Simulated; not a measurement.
# SiC (F-43m): Si_i (4-fold void), q = +4, part 2 of 2

Wanted: the geometry of Si_i (4-fold void) at charge +4 in SiC (F-43m), and the states that it brings. We take a cell of 54 host atoms with 1 Si put in.

Plane-wave PAW DFT, r2SCAN and PBEsol; relaxation and single points of a defect supercell at fixed charge in a uniform background.

So far: Starting point; Geometry, r2SCAN.

**3. Single point on the relaxed structure**

Level of this step: plane-wave PAW DFT, r2SCAN; single point of a charged defect supercell on the structure relaxed with r2SCAN; PAW set soft_1.

This run also reports how far each state near the gap is spread.

Contents of qp4.point/input.yaml:

```yaml
crystal:
  checkpoint: "../qp4.relax.run"
  host: checkpoint
total_charge: 4
basis:
  ecutwfc: 500
  xc_grid: 2
hamiltonian:
  xc: r2scan
  pseudopotentials: { kind: paw, paw: { folder: soft_1 } }
kpoints:
  mp_grid: { grid: [2, 2, 2], shift: [0.5, 0.5, 0.5] }
scf:
  occupations: { method: fixed }
  max_iter: 100
output:
  forces: true
  eigenvalues: true
  charged_corrections:
    epsilon: 7.06
    static_epsilon: 10.43
    defect_position: [0.25, 0.916667, 0.25]
  eigenstates: { localisation: true }
  populations: true
checkpoint:
  read: "../qp4.relax.run"
  write: "../qp4.point.run"
  compress: false
  write_wavefunctions: false
  write_every: 100000
```

Run with:

```console
$ dft run input.yaml --threads 4 --pin off --max-ram 7536MiB --backend cpu --events-out ev --progress --plain --runs-dir out
```

Numbers of over 12 decimals in the logs are rounded to 6 here.

Output:

```text
[...]
crystal.checkpoint: the structure is that of <dir>, a `relax` run, at its step 6: its result, under r2scan at a charge of 4 e; 55 atoms read, 0 with a starting moment; crystal.structure_sha256 for this input is
[...]
Crystal: 55 atoms, lattice volume = 558.142 Å³
Basis set: ecut = 500 eV, 14163 PW (Γ), exchange–correlation on 144×144×144 points (8 copies of the dense FFT grid, shifted against one another)
Bands: 163, of which v1, the nominal top of the filled ones, is band 108 counted from 1 (107 counted from 0)
Symmetry: 1 space group operations
[...]
k-points: 4 of 8 (time reversal used)
[...]
SCF iter   1: F=—  HF=-24739.538703 eV  |F-HF|=—  |Δ(HF+E_count)|=         —  Δρ=8.20e-7  dr2=3.36e-9  dr2_τ=5.47e-11  ethr=4.93e-12  ⟨swp⟩=3.0  Hψ=1528  notcnv=0
[...]
SCF iter   2: F=-24739.538703 eV  HF=-24739.538703 eV  |F-HF|=6.95e-10  |Δ(HF+E_count)|=   1.19e-9  Δρ=5.25e-7  dr2=1.41e-9  dr2_τ=2.12e-11  ethr=1.56e-12  ⟨swp⟩=2.0  Hψ=1100  notcnv=0
SCF 1 converged in 2 iterations: F = -24739.538703 eV  dr2 = 1.41e-9
[...]
SCF converged after 2 iterations
Free energy (F): -24739.538703 eV
[...]
Internal energy: -24739.538703 eV  (E = F + TS)
E sigma→0 (E₀):  -24739.538703 eV
Fermi energy:    9.592919 eV
[...]
--- Forces (eV/Å), atoms counted from 1 ---
  atom   1  Si     0.00050000    -0.00490740    -0.00109618
  atom   2  C      0.00098468     0.00132489    -0.00282285
  atom   3  Si     0.00078207    -0.00584729     0.00711916
  atom   4  C     -0.00065375    -0.00026837    -0.00236602
  [... 11 atoms left out ...]
  atom  16  C      0.00123364    -0.00054382    -0.00445582
  [... 2 atoms left out ...]
  atom  19  Si     0.00397699    -0.00879475    -0.00363737
  atom  20  C     -0.00241844     0.00165464     0.00380497
  [... 11 atoms left out ...]
  atom  32  C     -0.00552586     0.00095950     0.00198753
  atom  33  Si    -0.00328585     0.00705909    -0.00170184
  atom  34  C     -0.00156979     0.00385732     0.00104807
  [... 20 atoms left out ...]
  atom  55  Si     0.00328799    -0.00613989     0.00017232
  max |Σ_I F_I| component: 1.52e-3 eV/Å
--- Charged-cell corrections in eV (Makov–Payne, q = +4.000 e, ε = 7.060 of the electrons, 10.430 with the ions) ---
[...]
E_corr1          = +5.723941  (monopole, q²α_M/2εL)
  F Makov-Payne    = n/a  (the rows are of the electrons' constant alone; dft place-levels tells what screens the charge)
[...]
--- Band table (eV) ---
[...]
[... further k-points left out ...]
--- Löwdin populations: 55 sites ---
  site symbol       q [e]
     0     Si      2.9099
     1      C      4.8752
     2     Si      2.8634
     3      C      4.8746
  [... 11 atoms left out ...]
    15      C      4.8753
  [... 2 atoms left out ...]
    18     Si      2.8633
    19      C      4.8747
  [... 11 atoms left out ...]
    31      C      4.8754
    32     Si      2.8633
    33      C      4.8746
  [... 20 atoms left out ...]
    54     Si      2.7588
  spilling = 0.010816 (of n_electrons = 216.000000)
```

The job ended after 18 s (4 threads of Arm Neoverse V2, shared host; peak memory 2.3 GiB; 69 s of CPU time).

From eigenstates.tsv, first k-point; energies on the run's zero. The participation number counts the atoms that a state is spread over, of 55; bands count from 0.

| spin | band | energy (eV) | occupation | participation | largest share on | share |
| --- | --- | --- | --- | --- | --- | --- |
| both | 102 | 8.895 | 2.00 | 34.2 | C6 | 0.05 |
| both | 103 | 8.979 | 2.00 | 28.2 | C48 | 0.09 |
| both | 104 | 9.039 | 2.00 | 38.0 | C42 | 0.05 |
| both | 105 | 9.040 | 2.00 | 38.1 | C30 | 0.05 |
| both | 106 | 9.592 | 2.00 | 32.4 | C48 | 0.07 |
| both | 107 | 9.593 | 2.00 | 32.5 | C48 | 0.07 |
| both | 108 | 11.354 | 0.00 | 19.4 | Si55 | 0.17 |
| both | 109 | 12.280 | 0.00 | 45.3 | Si19 | 0.05 |
| both | 110 | 12.280 | 0.00 | 45.3 | Si3 | 0.05 |
| both | 111 | 12.809 | 0.00 | 31.2 | Si55 | 0.10 |
| both | 112 | 12.915 | 0.00 | 35.9 | Si3 | 0.06 |

Under r2SCAN at the first k-point of a 2×2×2 shifted mesh, the highest filled state is spread over 32 of 55 atoms, and the lowest empty one, 1.76 eV above it, is spread over 19 of 55 atoms.

Löwdin populations of the atoms near the centre, and their excess over far atoms of the same element, which can also hold differences between inequivalent host sites (the log counts sites from 0):

| atom | distance from the centre (Å) | electrons | excess |
| --- | --- | --- | --- |
| Si55 | 0.01 | 2.759 | -0.119 |
| C32 | 2.10 | 4.875 | -0.057 |
| C34 | 2.10 | 4.875 | -0.057 |
| C20 | 2.10 | 4.875 | -0.057 |
| C2 | 2.10 | 4.875 | -0.057 |
| C16 | 2.11 | 4.875 | -0.057 |
| C4 | 2.11 | 4.875 | -0.057 |
| Si33 | 2.14 | 2.863 | -0.014 |

**4. Single point, PBEsol**

PBEsol on the same structure is run to see how far the result rests on the functional, though not on the errors that semilocal functionals share. This run also reports how far each state near the gap is spread.

Contents of qp4.pbesol/input.yaml:

```yaml
crystal:
  checkpoint: "../qp4.relax.run"
  host: checkpoint
total_charge: 4
basis:
  ecutwfc: 420
  xc_grid: 2
hamiltonian:
  xc: pbesol
  pseudopotentials: { kind: paw, paw: { folder: soft_1 }, xc_functional: pbe }
kpoints:
  mp_grid: { grid: [2, 2, 2], shift: [0.5, 0.5, 0.5] }
scf:
  occupations: { method: fermi_dirac, width: 0.01 }
  max_iter: 100
output:
  forces: true
  eigenvalues: true
  charged_corrections:
    epsilon: 7.06
    static_epsilon: 10.43
    defect_position: [0.25, 0.916667, 0.25]
  eigenstates: { localisation: true }
  populations: true
checkpoint:
  write: "../qp4.pbesol.run"
  compress: false
  write_wavefunctions: false
  write_every: 100000
```

Output:

```text
[...]
Crystal: 55 atoms, lattice volume = 558.142 Å³
Basis set: ecut = 420 eV, 10969 PW (Γ), exchange–correlation on 128×128×128 points (8 copies of the dense FFT grid, shifted against one another)
Bands: 163, of which v1, the nominal top of the filled ones, is band 108 counted from 1 (107 counted from 0)
Symmetry: 1 space group operations
[...]
k-points: 4 of 8 (time reversal used)
[...]
SCF iter   1: F=—  HF=-24156.041861 eV  |F-HF|=—  |Δ(HF+E_count)|=         —  Δρ=1.41e-1  dr2=1.39e2  ethr=3.10e-3  ⟨swp⟩=6.8  Hψ=3243  notcnv=0  defer=77
[...]
SCF iter   9: F=-24111.632535 eV  HF=-24111.632535 eV  |F-HF|=8.59e-9  |Δ(HF+E_count)|=   2.87e-8  Δρ=1.38e-6  dr2=1.31e-8  ethr=4.63e-11  ⟨swp⟩=19.0  Hψ=4689  notcnv=0
SCF 1 converged in 9 iterations: F = -24111.632535 eV  dr2 = 1.31e-8
[...]
SCF converged after 9 iterations
Free energy (F): -24111.632535 eV
[...]
[... 2 atoms left out ...]
  atom  19  Si    -0.06223593    -0.07398975     0.06017389
  atom  20  C     -0.00292944     0.00084552    -0.05874411
  [... 11 atoms left out ...]
  atom  32  C      0.05928262     0.00103640     0.00177194
  atom  33  Si    -0.06889942     0.07007003    -0.06750587
  atom  34  C     -0.00224292    -0.05894933     0.00026355
  [... 20 atoms left out ...]
  atom  55  Si     0.00223166    -0.00698753    -0.00092739
  max |Σ_I F_I| component: 2.04e-5 eV/Å
[...]
E_corr1          = +5.723941  (monopole, q²α_M/2εL)
[...]
--- Band table (eV) ---
[...]
[... further k-points left out ...]
--- Löwdin populations: 55 sites ---
  site symbol       q [e]
     0     Si      2.9742
     1      C      4.8193
     2     Si      2.9177
     3      C      4.8186
  [... 11 atoms left out ...]
    15      C      4.8194
  [... 2 atoms left out ...]
    18     Si      2.9176
    19      C      4.8187
  [... 11 atoms left out ...]
    31      C      4.8195
    32     Si      2.9176
    33      C      4.8187
  [... 20 atoms left out ...]
    54     Si      2.8096
  spilling = 0.010193 (of n_electrons = 216.000000)
[key lines of the parts left out:]
Fermi energy:    10.310679 eV
```

Run time: 22 s. Hardware: 4 threads; peak memory 1.8 GiB; 84 s of CPU time.

The column dr2 measures how far the density is from self-consistency, as an energy; F and HF (Harris–Foulkes) agree once it is small.

Under PBEsol at a 2×2×2 shifted mesh the largest force component on this structure is 0.14 eV/Å, so it isn't at rest in these settings.

Under PBEsol at the first k-point of a 2×2×2 shifted mesh, the highest filled state is spread over 32 of 55 atoms, and the lowest empty one, 1.34 eV above it, is spread over 20 of 55 atoms.

**5. What came out**

```
charge                                                                 : +4
total moment                                                           : none, the run has no spin polarisation
energy gained in the first finished relaxation of this state as set up : 10.41 eV, from the start as set up
largest displacement from the places given at the start (r2SCAN)       : 0.26 Å
neighbours of Si55 (r2SCAN)                                            : C 2.10, C 2.10, C 2.10, C 2.11, C 2.11, C 2.11, Si 2.14, Si 2.14, Si 2.14, Si 2.14 Å
highest filled state at the first k-point (r2SCAN, 2×2×2 shifted mesh) : spread over 32 of 55 atoms
lowest empty state at the first k-point (r2SCAN, 2×2×2 shifted mesh)   : 1.76 eV above it, spread over 19 of 55 atoms
highest filled state at the first k-point (PBEsol, 2×2×2 shifted mesh) : spread over 32 of 55 atoms
lowest empty state at the first k-point (PBEsol, 2×2×2 shifted mesh)   : 1.34 eV above it, spread over 20 of 55 atoms
```

What this shows: At charge +4 the cell relaxes by 10.41 eV from its start (a figure that depends in part on that start) in its first finished relaxation; after the last one (r2SCAN) atoms stand up to 0.26 Å from the places given at the start; at the first k-point (r2SCAN, 2×2×2 shifted mesh) the highest filled state is spread over 32 of 55 atoms and the lowest empty one lies 1.76 eV above it. The energy fell by 10.413 eV from the randomly displaced start; against the sites as typed, Si21 ends farthest off, by 0.26 Å, once the mean shift is taken out. Keep in mind (r2SCAN results): r2SCAN makes the gap too small and tends to spread out bound carriers.

[Logs are printed without paths, hosts, clocks, repeated set-up lines and the standing remarks that a program may print on its own settings, such as how far it seeks lower states.]

[Hosts, paths, dates, database ids (printed as entryN), source tags and the programs' standing remarks are cut or masked in the printed files.]

[A defect's name tells the site on which it was built; relaxed atoms can leave that site.]

[For some hosts the program warned that the k-mesh of the response run may be too coarse for force constants and the static dielectric constant; such warnings are not shown here.]
